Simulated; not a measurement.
# Amorphous In2O3: valence band and core levels, part 6 of 6

How wide do site differences make the core lines of amorphous In2O3? Spin–orbit coupling is left out of the bands throughout.

DFT, LDA, plane-wave PAW, default files, scalar-relativistic.

So far. Step 5 (Dynamics at 300 K): Beyond half the shortest lattice vector, 3.8 Å, g(r) counts periodic images.

**7. Valence states**

The base run gives the projected DOS, from which the spectra are built.

input.yaml

```yaml
crystal:
  lattice:
    - [7.5607904869, 0.0, 0.0]
    - [0.0, 7.5607904869, 0.0]
    - [0.0, 0.0, 7.5607904869]
  atoms:
    - { symbol: In, position: [0.7080405474, 0.9725972234, 0.4600386168] }
    - { symbol: In, position: [0.2772352087, 0.1615296459, 0.3449313613] }
    - { symbol: In, position: [0.4360470546, 0.9143836399, 0.7752726999] }
    - { symbol: In, position: [0.9214070684, 0.394465999, 0.3857234805] }
    - { symbol: In, position: [0.9927278459, 0.9079669527, 0.1212348887] }
    - { symbol: In, position: [0.3844027014, 0.4242320907, 0.7386937708] }
    - { symbol: In, position: [0.6370519334, 0.6533480975, 0.1225877743] }
    - { symbol: In, position: [1.1414190636, 0.4883686019, 0.9846190157] }
    - { symbol: In, position: [0.1960765819, 0.7758535547, 0.4843836634] }
    - { symbol: In, position: [0.8390055229, 0.6474949274, 0.7461904124] }
    - { symbol: In, position: [0.0209601188, 0.1375797099, 0.7118778673] }
    - { symbol: In, position: [0.7187449449, 0.2775125509, -0.0408118726] }
    - { symbol: O, position: [0.4109817632, 0.6584230512, 0.592864648] }
    - { symbol: O, position: [0.8093333945, 0.207559299, 0.5433196488] }
    - { symbol: O, position: [0.1393954523, 0.3603394642, 0.2239194257] }
    - { symbol: O, position: [0.4355421598, 0.999924995, 0.485929054] }
    - { symbol: O, position: [0.4860620315, 0.1787057738, -0.1431433359] }
    - { symbol: O, position: [0.2772955902, 0.8615012921, 0.1677094206] }
    - { symbol: O, position: [0.9346907836, 0.3979400876, 0.8064209896] }
    - { symbol: O, position: [0.7145581933, -0.1143677016, 0.7197437304] }
    - { symbol: O, position: [0.9440158106, 0.6466962137, 0.4860190295] }
    - { symbol: O, position: [0.9288448571, 0.6677220105, 0.0208287436] }
    - { symbol: O, position: [0.6114517214, 0.5339278991, -0.1272719709] }
    - { symbol: O, position: [0.3818124305, 0.7650872198, 0.0387461677] }
    - { symbol: O, position: [0.1995109223, 0.2981419823, 0.571414548] }
    - { symbol: O, position: [0.7007377048, 0.4029719728, 0.2131500812] }
    - { symbol: O, position: [0.939074937, 0.119069509, -0.0244815028] }
    - { symbol: O, position: [0.1562481652, 0.8995908669, 0.7399269485] }
    - { symbol: O, position: [0.0545405286, 0.9912585281, 0.3788283704] }
    - { symbol: O, position: [0.7197282022, 0.8931994728, 0.2084322735] }
kpoints:
  mp_grid: { grid: [2, 2, 2] }
scf:
  occupations: { method: fermi_dirac, width: 0.03 }
  n_extra_bands: 23
hamiltonian:
  xc: lda
  pseudopotentials: { kind: paw }
output:
  forces: true
  stress: true
  efg: { contact_densities: true }
  dos:
    projected:
      site_lists:
        In: [0, 1, 2, 3, 4, 5, 6, 7, 8, 9, 10, 11]
        O: [12, 13, 14, 15, 16, 17, 18, 19, 20, 21, 22, 23, 24, 25, 26, 27, 28, 29]
    de: 0.05
    e_range: [-30, 12]
    method: { smearing: { sigma: 0.15, scheme: gaussian } }
```

Started as:

```bash
$ dft run input.yaml --threads 8 --pin off --max-ram 40960MiB --backend cuda --events-out ev --progress --plain --runs-dir out
```

Numbers of over 12 decimals in the logs are rounded to 6 here.

Log:

```text
[...]
In: output.efg is read without spin–orbit coupling, which moves field gradients at and beside such atoms by some per cent and up to a factor of two; PAW files take it under magnetization.noncollinear and magnetization.spin_orbit
[...]
Crystal: 30 atoms, lattice volume = 432.217 Å³
Basis set: ecut = 420 eV, 8385 PW (Γ)
Bands: 155, of which v1, the nominal top of the filled ones, is band 132 counted from 1 (131 counted from 0)
Symmetry: 1 space group operations
[...]
k-points: 8
[...]
SCF iter   1: F=—  HF=-75473.251650 eV  |F-HF|=—  |Δ(HF+E_count)|=         —  Δρ=1.92e-2  dr2=1.46e0  ethr=1.77e-3  ⟨swp⟩=6.0  Hψ=4494  notcnv=0  defer=10
[...]
SCF iter   6: F=—  HF=-75472.843892 eV  |F-HF|=—  |Δ(HF+E_count)|=   2.24e-3  Δρ=1.54e-4  dr2=1.23e-4  ethr=2.79e-7  ⟨swp⟩=2.0  Hψ=2052  notcnv=0  defer=128
[...]
SCF iter   9: F=—  HF=-75472.845295 eV  |F-HF|=—  |Δ(HF+E_count)|=   1.91e-7  Δρ=1.62e-5  dr2=1.27e-6  ethr=1.36e-9  ⟨swp⟩=2.0  Hψ=2168  notcnv=0  defer=128
[...]
SCF iter  11: F=-75472.845295 eV  HF=-75472.845295 eV  |F-HF|=4.84e-8  |Δ(HF+E_count)|=   4.69e-8  Δρ=3.91e-6  dr2=6.23e-8  ethr=3.79e-11  ⟨swp⟩=11.0  Hψ=5049  notcnv=0
SCF 1 converged in 11 iterations: F = -75472.845295 eV  dr2 = 6.23e-8
[...]
SCF converged after 11 iterations
Free energy (F): -75472.845295 eV
[...]
Internal energy: -75472.845246 eV  (E = F + TS)
E sigma→0 (E₀):  -75472.845270 eV
Entropy (-TS):   -0.000049 eV (-0.002 meV/atom)
Fermi energy:    8.745852 eV
[...]
```

Wall time 3.3 s (1 × NVIDIA GB200 with 8 threads of Arm Neoverse V2, shared host); peak memory 1.4 GiB.

A gap read on the k-mesh alone can miss the band edges.

This step gave:

| Item | Value |
| --- | --- |
| pressure | 0.3452 GPa |
| gap on the k-mesh | 0.4824 eV |
| zero of energy | valence-band maximum |
| share of occupied states in no projected shell | 0.0029 of the occupied states in the window |

The DOS has structure finer than the step of the table below, so its rows give means over 1 eV, whole bins alone (the curve runs from -23.9 to 6.17 eV). Peaks (eV: height): total -18.4: 34.3, -13.7: 120, -2.0: 30.6; O 2p -7.7: 5.12, -6.2: 9.38, -2.0: 28.3, 3.9: 3.49; In 4d -13.7: 117; In 5p -18.4: 4.29, -3.8: 2.72, 1.5: 1.50, 3.9: 3.55; In 5s -6.7: 3.92, 3.9: 3.66, 4.6: 3.04, 5.7: 2.10.

DOS against E, zero at the valence-band maximum; means over each step; values in states/eV/cell:

```csv
E (eV),total,O 2p,In 4d,In 5p,In 5s,O 2s
-23,0,0,0,0,0,0
-22,2.00,0.206,0.0161,0.164,0.0279,1.58
-21,0,0,0,0,0,4.0e-5
-20,6.7e-4,0,0,5.8e-5,1.4e-4,4.4e-4
-19,10.8,0.0563,1.08,1.47,0.775,7.41
-18,20.5,0.100,2.65,2.48,0.497,14.7
-17,0.681,0.00449,0.0763,0.0948,0.0102,0.493
-16,2.00,0.185,0.391,0.0961,0.0323,1.29
-15,0.116,0.00467,0.111,3.2e-4,1.8e-4,6.1e-4
-14,78.8,1.86,76.1,0.269,0.123,0.398
-13,37.6,0.476,34.2,0.524,0.157,2.27
-12,3.47,0.0475,2.71,0.0559,0.0240,0.632
-11,0,0,0,0,0,0
-10,0,0,0,0,0,0
-9,0,0,0,0,0,0
-8,1.97,1.40,0.0509,0.162,0.251,0.100
-7,8.39,5.17,0.201,0.491,2.30,0.202
-6,12.2,7.94,0.275,0.941,2.57,0.471
-5,13.2,9.60,0.287,1.94,0.934,0.407
-4,18.1,14.2,0.408,2.39,0.561,0.416
-3,23.0,19.9,0.522,1.78,0.302,0.292
-2,25.6,23.6,0.559,0.803,0.208,0.188
-1,3.89,3.43,0.0815,0.133,0.158,0.0500
0,1.88,0.946,0.0244,0.415,0.381,0.0864
1,2.41,0.735,0.0148,0.626,0.698,0.300
2,4.11,1.28,0.0192,1.10,1.15,0.478
3,7.27,2.24,0.0261,1.85,2.25,0.724
4,9.84,2.86,0.0335,2.87,3.10,0.634
5,8.51,1.94,0.0255,3.57,2.10,0.450
```

Simulated valence spectra by photon energy, shown to 13 eV, since a deeper line would dwarf them at some energies; the 100 % can be that line's tail at the edge; this run's widths, added to any smearing of the DOS itself: Gaussian 0.45 eV, Lorentzian 0.1 eV plus 0.03 an eV of depth. Intensity against binding energy, zero at the valence-band maximum; values in % of the maximum within 13 eV:

| binding energy (eV) | 21.2 eV | 100 eV | 400 eV | 1486.7 eV | 5950 eV |
| --- | --- | --- | --- | --- | --- |
| -1 | 0.740 | 0.859 | 0.240 | 0.192 | 0.222 |
| 0 | 5.27 | 5.54 | 0.907 | 0.656 | 1.45 |
| 1 | 12.9 | 13.2 | 1.65 | 0.823 | 1.07 |
| 2 | 98.0 | 98.0 | 10.7 | 4.22 | 4.08 |
| 3 | 79.2 | 79.5 | 9.18 | 4.10 | 4.90 |
| 4 | 58.8 | 59.5 | 7.44 | 3.82 | 5.69 |
| 5 | 40.3 | 41.5 | 5.65 | 3.29 | 5.85 |
| 6 | 32.1 | 34.4 | 5.32 | 3.65 | 8.46 |
| 7 | 21.3 | 23.1 | 3.99 | 3.02 | 7.18 |
| 8 | 6.25 | 7.30 | 1.93 | 1.56 | 2.26 |
| 9 | 0.946 | 1.99 | 1.64 | 1.58 | 1.69 |
| 10 | 0.489 | 2.13 | 2.55 | 2.52 | 2.58 |
| 11 | 0.316 | 3.59 | 5.08 | 5.05 | 5.10 |
| 12 | - | 13.6 | 20.1 | 19.9 | 20.1 |

Maxima picked by a test of local sharpness, so broad peaks and shoulders can be missing; peaks within 0.45 eV of a curve's cut are left out. Valence peaks, by row:

```csv
photon energy (eV),binding energy (eV),height (% of the maximum within 13 eV),main shell,its share (%)
21.2,6.258,33.35,O 2p,98.62
21.2,2.108,100,O 2p,99.56
21.2,0.2582,7.041,O 2p,96.56
100,21.96,5.351,O 2s,81.89
100,18.36,47.43,O 2s,88.61
100,15.91,10.46,O 2s,50.78
100,13.76,129,In 4d,92.9
100,6.258,35.86,O 2p,90.25
100,2.158,100,O 2p,97.89
100,0.2582,7.429,O 2p,90.07
400,18.31,24.17,O 2s,64.5
400,13.71,219.4,In 4d,99.19
400,6.308,5.674,O 2p,49.05
400,2.158,10.92,O 2p,77.12
1487,18.31,19.63,O 2s,54.2
1487,13.71,220.6,In 4d,99.51
5950,18.36,26,O 2s,56.94
5950,13.71,218.8,In 4d,99.18
5950,6.458,9.952,In 5s,71.02
```

Shapes are the site's partial DOS without matrix elements, which overweights lines from ligand s bands. Table of intensity by emission energy less the core level's binding energy, zero at the valence-band maximum; read off at these points; values in % of the unpolarised maximum:

| emission energy less the core level's binding energy (eV) | O K | O K, E along x | O K, E along y | O K, E along z |
| --- | --- | --- | --- | --- |
| -22 | 0.660 | 0.494 | 0.558 | 0.928 |
| -20 | 0.149 | 0.142 | 0.145 | 0.161 |
| -18 | 0.454 | 0.455 | 0.481 | 0.426 |
| -16 | 0.958 | 1.27 | 0.681 | 0.924 |
| -14 | 6.31 | 5.94 | 6.73 | 6.27 |
| -12 | 0.751 | 0.746 | 0.776 | 0.730 |
| -10 | 0.666 | 0.667 | 0.664 | 0.667 |
| -8 | 6.35 | 6.79 | 5.28 | 6.98 |
| -6 | 31.8 | 33.3 | 32.5 | 29.5 |
| -4 | 58.0 | 60.5 | 57.9 | 55.6 |
| -2 | 98.4 | 95.0 | 97.4 | 103 |
| 0 | 5.55 | 7.72 | 4.20 | 4.73 |

Sums over each group's atoms; left-over states aren't shared out by site. Site centres, by row:

```csv
group,element,shell,occupied states,centre of occupied part (eV),centre up to the window's top (eV)
In,In,5s,9.24,-7.675,-1.552
In,In,5p,14.14,-9.004,-2.23
In,In,4d,119.7,-13.58,-13.56
O,O,2s,30.99,-16.86,-15.04
O,O,2p,89.01,-3.965,-3.149
```

Window up to 6.2 eV. Shell moments, by row:

| element | shell | occupied states an atom | centre of occupied part (eV) | rms width of occupied part (eV) | centre up to the window's top (eV) | rms width up to the window's top (eV) |
| --- | --- | --- | --- | --- | --- | --- |
| In | 5s | 0.77 | -7.675 | 4.984 | -1.552 | 6.718 |
| In | 5p | 1.178 | -9.004 | 6.731 | -2.23 | 8.275 |
| In | 4d | 9.978 | -13.58 | 1.696 | -13.56 | 1.796 |
| O | 2s | 1.722 | -16.86 | 3.937 | -15.04 | 6.934 |
| O | 2p | 4.945 | -3.965 | 2.62 | -3.149 | 3.461 |

Broadened DOS, unweighted empty DOS against E, zero at the valence-band maximum; read off at these points:

| E (eV) | broadened DOS, unweighted empty DOS (states/eV/cell) |
| --- | --- |
| -0.93 | 0 |
| -0.73 | 0 |
| -0.53 | 6.4e-5 |
| -0.43 | 3.8e-4 |
| -0.23 | 0.00742 |
| -0.03 | 0.0723 |
| 0.17 | 0.361 |
| 0.27 | 0.636 |
| 0.47 | 1.27 |
| 0.67 | 1.58 |
| 0.87 | 1.71 |
| 0.97 | 1.90 |
| 1.17 | 2.65 |
| 1.37 | 3.52 |
| 1.57 | 3.70 |
| 1.67 | 3.58 |
| 1.87 | 3.59 |
| 2.07 | 4.08 |
| 2.27 | 4.83 |
| 2.37 | 5.21 |
| 2.57 | 5.78 |
| 2.77 | 6.18 |
| 2.97 | 6.94 |
| 3.07 | 7.46 |
| 3.27 | 8.44 |
| 3.47 | 9.14 |
| 3.67 | 9.85 |
| 3.77 | 10.2 |
| 3.97 | 10.5 |
| 4.17 | 9.89 |
| 4.37 | 9.15 |
| 4.47 | 8.91 |
| 4.67 | 8.66 |
| 4.87 | 8.37 |
| 5.07 | 8.23 |
| 5.17 | 8.36 |
| 5.37 | 9.06 |
| 5.57 | 9.92 |

Recipe: projected DOS times atomic cross section and asymmetry factor (unpolarised light, 45° from the beam), occupied states only, Fermi edge at 77 K, a Lorentzian width of 0.1 eV growing by 0.03 eV per eV of binding energy, and a resolution of 0.45 eV. Curves are cut 10 eV under the photon energy, above any shell that the free atom's threshold puts out of reach, or at the lower edge of the window: 11.2 eV at 21.2 eV, 24 eV at 100 eV, 24 eV at 400 eV, 24 eV at 1486.7 eV and 24 eV at 5950 eV. Matrix elements of the solid and inelastic losses aren't modelled, nor non-dipole terms, which matter above 3 keV.

Share of each shell in the spectrum's area (%), by photon energy:

```csv
shell,21.2 eV,100 eV,400 eV,1486.7 eV,5950 eV
In 5s,0.0,0.5,0.5,1.0,4.8
In 5p,1.2,0.3,0.4,0.8,2.5
In 4d,0.0,30.7,83.7,90.4,83.9
O 2s,0.0,15.6,8.7,6.3,8.3
O 2p,98.8,53.0,6.8,1.5,0.5
```

Cross sections used, in Mb an electron:

```
shell  21.2 eV  100 eV  400 eV  1486.7 eV  5950 eV
In 5s   0.0079   0.026  0.0043     5.0e-4   3.6e-5
In 5p     0.37  0.0074  0.0019     2.4e-4   1.1e-5
In 4d        -    0.13   0.049     0.0031   4.1e-5
 O 2s        -    0.26   0.023     9.4e-4   1.8e-5
 O 2p      2.7    0.29  0.0053     6.3e-5   3.1e-7
```

The largest force component on a free atom is 0.033 eV/Å, a little over the usual target of 0.03 eV/Å.

**8. Core holes**

XPS shifts tell sites apart. Each chosen atom gets a core hole in a self-consistent pass of its own.

Changes to input.yaml since step 7:

```diff
@@ -6,5 +6,5 @@
   atoms:
-    - { symbol: In, position: [0.7080405474, 0.9725972234, 0.4600386168] }
-    - { symbol: In, position: [0.2772352087, 0.1615296459, 0.3449313613] }
-    - { symbol: In, position: [0.4360470546, 0.9143836399, 0.7752726999] }
+    - { symbol: In_h, position: [0.7080405474, 0.9725972234, 0.4600386168] }
+    - { symbol: In_h, position: [0.2772352087, 0.1615296459, 0.3449313613] }
+    - { symbol: In_h, position: [0.4360470546, 0.9143836399, 0.7752726999] }
     - { symbol: In, position: [0.9214070684, 0.394465999, 0.3857234805] }
@@ -18,5 +18,5 @@
     - { symbol: In, position: [0.7187449449, 0.2775125509, -0.0408118726] }
-    - { symbol: O, position: [0.4109817632, 0.6584230512, 0.592864648] }
-    - { symbol: O, position: [0.8093333945, 0.207559299, 0.5433196488] }
-    - { symbol: O, position: [0.1393954523, 0.3603394642, 0.2239194257] }
+    - { symbol: O_h, position: [0.4109817632, 0.6584230512, 0.592864648] }
+    - { symbol: O_h, position: [0.8093333945, 0.207559299, 0.5433196488] }
+    - { symbol: O_h, position: [0.1393954523, 0.3603394642, 0.2239194257] }
     - { symbol: O, position: [0.4355421598, 0.999924995, 0.485929054] }
@@ -46,11 +46,5 @@
   forces: true
-  stress: true
-  efg: { contact_densities: true }
-  dos:
-    projected:
-      site_lists:
-        In: [0, 1, 2, 3, 4, 5, 6, 7, 8, 9, 10, 11]
-        O: [12, 13, 14, 15, 16, 17, 18, 19, 20, 21, 22, 23, 24, 25, 26, 27, 28, 29]
-    de: 0.05
-    e_range: [-30, 12]
-    method: { smearing: { sigma: 0.15, scheme: gaussian } }
+  core_levels:
+    shells: { In_h: "3d", O_h: "1s" }
+    counted_from: conduction_bottom
+    add_spin: false
```

Log:

```text
[...]
Crystal: 30 atoms, lattice volume = 432.217 Å³
Basis set: ecut = 420 eV, 8385 PW (Γ)
Bands: 155, of which v1, the nominal top of the filled ones, is band 132 counted from 1 (131 counted from 0)
Symmetry: 1 space group operations
[...]
k-points: 8
[...]
SCF iter   1: F=—  HF=-75473.251650 eV  |F-HF|=—  |Δ(HF+E_count)|=         —  Δρ=1.92e-2  dr2=1.46e0  ethr=1.77e-3  ⟨swp⟩=6.0  Hψ=4494  notcnv=0  defer=10
[...]
SCF iter   6: F=—  HF=-75472.843892 eV  |F-HF|=—  |Δ(HF+E_count)|=   2.24e-3  Δρ=1.54e-4  dr2=1.23e-4  ethr=2.79e-7  ⟨swp⟩=2.0  Hψ=2052  notcnv=0  defer=128
[...]
SCF iter   9: F=—  HF=-75472.845295 eV  |F-HF|=—  |Δ(HF+E_count)|=   1.91e-7  Δρ=1.62e-5  dr2=1.27e-6  ethr=1.36e-9  ⟨swp⟩=2.0  Hψ=2168  notcnv=0  defer=128
[...]
SCF iter  11: F=-75472.845295 eV  HF=-75472.845295 eV  |F-HF|=4.84e-8  |Δ(HF+E_count)|=   4.69e-8  Δρ=3.91e-6  dr2=6.23e-8  ethr=3.79e-11  ⟨swp⟩=11.0  Hψ=5049  notcnv=0
SCF 1 converged in 11 iterations: F = -75472.845295 eV  dr2 = 6.23e-8
[...]
NSCF: frozen V_eff on 8 k-points
the band table was solved once the SCF had ended and its energy, with any forces and stress, was formed, with the checks that follow a solve (4262 applications of the Hamiltonian). They found nothing against the state; the energy, forces and stress were not computed again (output.eigenvalues in the input reference)
── core hole 1/6: 3d of In_h 0 ──
── 3d of In_h 0: 443.543 eV over the cell without the hole, in 14 iterations ──
── core hole 2/6: 3d of In_h 1 ──
[...]
SCF converged after 11 iterations
[...]
--- Core levels from the conduction bottom, as differences alone (as output.core_levels.counted_from types it; a hole's nearest image at 7.6 Å) ---
  the holes have no spin, as output.core_levels.add_spin types it
  atom         alike  shell      binding/eV   shift/eV difference/eV images/eV   SCF
  In_h 0           1     3d               –     +0.000       443.543         –    14
  In_h 1           1     3d               –     -0.115       443.428         –    17
  In_h 2           1     3d               –     -0.005       443.538         –    11
  O_h 12           1     1s               –     +0.000       524.214         –    12
  O_h 13           1     1s               –     +0.588       524.801         –    11
  O_h 14           1     1s               –     +0.783       524.996         –    13
  the dataset of In_h with a 3d hole: scattering error 0.003 eV; free atom: scalar-relativistic, large and small components
  the two lines of In_h's 3d: 3d3/2 +4.523 eV and 3d5/2 -3.015 eV off its levels, 2 : 3 in strength
  the dataset of O_h with a 1s hole: scattering error 0.001 eV (0.001 eV in the local channel); free atom: scalar-relativistic, large and small components
```

Elapsed: 4.6 s, on 1 × NVIDIA GB200 with 8 threads; peak memory 1.4 GiB.

Each level is the free energy with the hole less that without it. The electron stays in the lowest empty state, so these are excitation energies, not binding energies. The hole's nearest image is 7.6 Å away, and the holes carry no spin, so absolute levels are rough.

```csv
atom,region,shell,level (eV),shift (eV),"potential at nucleus, shift (V)",j lines (eV),doubts
In1,-,3d,443.54,+0.01,-0.19,448.07 / 440.53,-
In2,-,3d,443.43,-0.11,+0.26,447.95 / 440.41,-
In3,-,3d,443.54,+0.00,+0.00,448.06 / 440.52,-
O13,-,1s,524.21,-0.78,-0.69,-,-
O14,-,1s,524.80,-0.19,-0.41,-,-
O15,-,1s,525.00,+0.00,+0.00,-,-
```

Levels of p, d and f shells are means over their two j lines, weighted by degeneracy; the splitting comes from the atom's own solve. Shifts count from the last listed atom of each element. With the electron kept in the cell, its attraction to the hole differs by site and enters these shifts. A higher potential at the nucleus binds core electrons more tightly, so that column is a rough initial-state shift.

The In 3d lines of the listed atoms alone (other atoms of the cell aren't counted), as Gaussians 0.8 eV wide, no depth weighting. The intensity by In 3d level; read off at these points:

In 3d level (eV), intensity (%) and a bar:
```
   439.00          0 
   439.25          0 
   439.50          2 
   439.75         10 ###
   440.00         37 ###########
   440.25         79 ########################
   440.50        100 ##############################
   440.75         75 ######################
   441.00         33 ##########
   441.25          9 ###
   441.50          1 
   441.75          0 
   442.00          0 
   442.25          0 
   442.50          0 
   442.75          0 
   443.00          0 
   443.25          0 
   443.50          0 
   443.75          0 
   444.00          0 
   444.25          0 
   444.50          0 
   444.75          0 
   445.00          0 
   445.25          0 
   445.50          0 
   445.75          0 
   446.00          0 
   446.25          0 
   446.50          0 
   446.75          0 
   447.00          1 
   447.25          5 ##
   447.50         21 ######
   447.75         48 ###############
   448.00         66 ####################
   448.25         54 ################
   448.50         26 ########
   448.75          7 ##
   449.00          1 
   449.25          0 
   449.50          0
```

The O 1s lines of the listed atoms alone (other atoms of the cell aren't counted), as Gaussians 0.3 eV wide, no depth weighting. Intensity against O 1s level; read off at these points:

O 1s level (eV), intensity (%) and a bar:
```
   523.60          0 
   523.70          0 
   523.80          0 
   523.90          3 #
   524.00         16 #####
   524.10         45 ##############
   524.20         67 ####################
   524.22         67 ####################
   524.30         53 ################
   524.40         23 #######
   524.50          9 ###
   524.60         20 ######
   524.70         53 ################
   524.80         87 ##########################
   524.90        100 ##############################
   525.00         87 ##########################
   525.10         52 ################
   525.20         19 ######
   525.30          4 #
   525.40          0 
   525.50          0 
   525.60          0
```

At this level the gap is 0.48 eV on the k-mesh of the self-consistent run, which can miss the band edges.

**9. What came out**

| Quantity | Value |
| --- | --- |
| strongest listed peak within 13 eV of the zero, at 21.2 eV | 2.1 eV binding, mostly O 2p |
| spread of the In level over the listed sites | 0.11 eV |
| spread of the O level over the listed sites | 0.78 eV |

What this shows: Over the listed sites the core levels spread as follows: In 0.11 eV and O 0.78 eV. Among the sites run, the most bound O 1s level is that of O15, bonded to 3 In; the least bound, 0.78 eV shallower, that of O13, bonded to 3 In. These are excitation energies with the electron kept in the cell, so its attraction to the hole, which differs by site, enters the order. At 21.2 eV the valence spectrum has its highest listed peaks within 10.8 eV at 2.1 eV (O 2p) and 6.3 eV (O 2p). The shell named is the one with most of the intensity, cross sections included, not always the one with most states there. Semilocal functionals put filled localised shells such as In 4d too near the top of the filled states. The spectra rest on a 2×2×2 mesh, so closely spaced maxima can be ripples of the mesh. Spin–orbit coupling is left out, which matters for the heavy atoms here. The dynamics last under a picosecond in a cell of a few dozen atoms, so the model holds more coordination defects than a real glass, and only a few sites got holes. The relaxed model holds 1 O–O bond under 1.6 Å, peroxide defects that a slower quench would remove.

[Logs are printed without paths, hosts, clocks, repeated set-up lines and the standing remarks that a program may print on its own settings, such as how far it seeks lower states.]

[Hosts, paths, dates, database ids (printed as entryN), source tags and the programs' standing remarks are cut or masked in the printed files.]

[Maps of the electrostatic potential energy from the program leave out the sawtooth potential of an applied field or a dipole correction, so their vacuum need not be flat; work functions include it.]
